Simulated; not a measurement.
# GaH3 (model cell, started as ReO3 type): following an unstable mode, part 2 of 2

Aim: this structure of GaH3 (model cell, started as ReO3 type) is to be tested for unstable modes, and one is followed downhill.

DFT LDA, scalar-relativistic, plane waves, PAW.

So far. Step 4 (The mode frozen in, largest atomic shift 0.14 Å): The run ends at a pressure of -0.47 GPa, with forces up to 0.0018 eV/Å. Step 5 (Energy along the mode, all amplitudes (two of the runs …): The lowest of the steps tried is at 0.14 Å, 0.073 meV/atom below the parent; the bottom of the well need not coincide with a step. The relaxed cell has a, b, c = 4.853, 6.448, 4.457 Å (conventional setting).

The structure was built from a prototype and need not be the compound's stable phase.

### Step 7. The new phase in its own primitive cell (continued)

Little changed from the start: no atom moved by 0.005 Å and no cell edge by 0.1 %.

This step gave:

```
pressure : 2.80e-4 GPa
```

The largest force component left is 0.14 meV/Å and the pressure is 0.000 GPa, within the tolerances set. The cell now holds 8.72 Å³/atom.

### Step 8. Modes of the new phase

A relaxed structure may still be a saddle point, so its zone-centre modes are computed. No field response is asked, since the mesh shows no gap.

File input.yaml:

```yaml
crystal:
  lattice:
    - [-2.4264112644, 3.2238646022, 2.2286574784]
    - [2.4264112644, -3.2238646022, 2.2286574784]
    - [2.4264112644, 3.2238646022, -2.2286574784]
  atoms:
    - { symbol: Ga, position: [0.0, 0.0, 0.0] }
    - { symbol: Ga, position: [0.5, 0.0, 0.5] }
    - { symbol: H, position: [0.8288568012, 0.0, 0.3288568012] }
    - { symbol: H, position: [0.1711431988, 0.0, 0.6711431988] }
    - { symbol: H, position: [0.8288568012, 0.5, 0.8288568012] }
    - { symbol: H, position: [0.1711431988, 0.5, 0.1711431988] }
    - { symbol: H, position: [0.3987486345, 0.1487486345, 0.25] }
    - { symbol: H, position: [0.6012513655, 0.8512513655, 0.75] }
kpoints:
  mp_grid: { grid: [10, 10, 10] }
hamiltonian:
  xc: lda
scf:
  occupations: { method: methfessel_paxton, width: 0.15 }
output:
  eigenvalues: true
phonons:
  method: dfpt
```

The run is started by

```console
$ dft run input.yaml --threads 4 --pin off --max-ram 7168MiB --backend cpu --events-out ev --progress --plain --runs-dir out
```

The job ended after 3 min (4 threads of Arm Neoverse V2, shared host; peak memory 2.4 GiB; 12 min of CPU time).

Numbers from this step:

| Quantity | Value |
| --- | --- |
| sum-rule residual before enforcement | 1.09e-5 eV/Å² |
| point group | mmm |
| highest optical mode at the zone centre (no LO-TO term) | 1761 cm⁻¹ |
| lowest optical zone-centre mode | 121.2 cm⁻¹ |

Patterns of degenerate modes are one choice out of their space. Modes at Γ, with each element's share of the kinetic energy:

```
mode  frequency (cm⁻¹)  symmetry  Ga %  H %
   1               0.0  acoustic    96    4
   2               0.0  acoustic    96    4
   3               0.0  acoustic    96    4
   4             121.2       B2u    91    9
   5             144.6       B1u    94    6
   6             195.7        Au    96    4
   7             226.6       B1g     0  100
   8             363.8       B3u     4   96
   9             476.7       B1u     5   95
  10             502.4       B2g     0  100
  11             525.3       B3u     0  100
  12             627.4       B2u    13   87
  13             715.3        Ag     0  100
  14             768.4        Au     4   96
  15             775.3       B3g     0  100
  16             810.9       B1u     5   95
  17             836.0       B2g     0  100
  18             954.2        Ag     0  100
  19            1138.4       B3g     0  100
  20            1252.4       B1g     0  100
  21            1473.8       B2u     0  100
  22            1571.4       B3u     1   99
  23            1613.9       B1u     1   99
  24            1761.3       B3g     0  100
```

Displacements in mode 4 (121.2 cm⁻¹), the largest set to 1:
```
Ga1  0.00  0.03  0.56
Ga2  0.00  0.03 -0.56
H3   0.00 -1.00  0.00
H4   0.00 -1.00  0.00
H5   0.00 -1.00  0.00
H6   0.00 -1.00  0.00
H7   0.00 -0.34  0.00
H8   0.00 -0.34  0.00
```

Displacements in mode 24 (1761.3 cm⁻¹), the largest set to 1:
```
Ga1  0.00  0.00  0.00
Ga2  0.00  0.00  0.00
H3   0.88  0.00 -0.79
H4  -0.88  0.00  0.79
H5  -0.88  0.00 -0.79
H6   0.88  0.00  0.79
H7   0.00  1.00  0.00
H8   0.00 -1.00  0.00
```

Before it was imposed, the acoustic sum rule was missed by 1.1e-5 eV/Å². Small misses are needed for a sound result but don't prove that mesh and cutoff are converged. The lowest optical mode is real, 121 cm⁻¹.

### Step 9. The phases reached

The phases reached along the modes that were followed are set side by side.

Energies are those of the first relaxation, on the mesh of the frozen mode; space group, volume and gap are those of the last relaxation. Phases, by row:

```
                  mode frozen in  space group  energy from parent (meV/atom)  volume (Å³/atom)  gap on mesh (eV)  lowest zone-centre optical mode (cm⁻¹)  largest shift (Å)
                          parent        Pm-3m                              0             10.15                 0                                       –                  –
  q = (0, -0.5, -0.5), 121i cm⁻¹       P4/mbm                          -7.02              9.27                 0                                    71.8              0.542
q = (-0.5, -0.5, -0.5), 69i cm⁻¹       I4/mcm                          -5.67              9.35                 0                                   125.4              0.514
q = (-0.5, -0.5, -0.5), 69i cm⁻¹         R-3c                          -9.04              8.24                 0                                     122               0.65
q = (-0.5, -0.5, -0.5), 69i cm⁻¹         Imma                         -10.71              8.72                 0                                   121.2              0.663
```

### Step 10. Results

```
unstable mode of the parent                                                      : q = (-0.5, -0.5, -0.5), 69i cm⁻¹
depth at the lowest point sampled                                                : 0.073 meV/atom
largest atomic shift at that point                                               : 0.14 Å
space group reached (within 0.01 Å)                                              : Imma
energy gained over the parent (first relaxation, on the mesh of the frozen mode) : 10.7 meV/atom
volume per atom, phase reached                                                   : 8.72 Å³
lowest optical zone-centre mode, phase reached                                   : 121 cm⁻¹
highest optical mode at the zone centre (no LO-TO term), phase reached           : 1761 cm⁻¹
```

What this shows: Along this mode the structure falls into Imma, 10.7 meV/atom below the parent. At the parent's cell the well is 0.073 meV/atom deep on the steps tried, with its lowest point at a shift of 0.14 Å. Relaxing atoms and cell changes the gain by +10.63 meV/atom against the lowest step (energies at zero smearing). Most of the total comes from this relaxation. The new phase has no imaginary mode at the zone centre of its cell; other wavevectors were not checked. How so shallow a well moves with the k mesh was not tested. Of the 4 patterns followed to their end from this parent, this one reaches the lowest energy. Each path keeps the symmetry of its pattern, so a lower phase may lie along a pattern not tried. The q mesh stands for a supercell only 6.9 Å across, so branches between the solved wavevectors are rough. With no gap, or one that is small against the smearing, the frequencies hang on the k mesh and the smearing, most of all near Kohn anomalies. The starting cell was built on a prototype and not taken from a measurement, so the phase need not exist.

[Logs are printed without paths, hosts, clocks, repeated set-up lines and the standing remarks that a program may print on its own settings, such as how far it seeks lower states.]

[Hosts, paths, dates, database ids (printed as entryN), source tags and the programs' standing remarks are cut or masked in the printed files.]
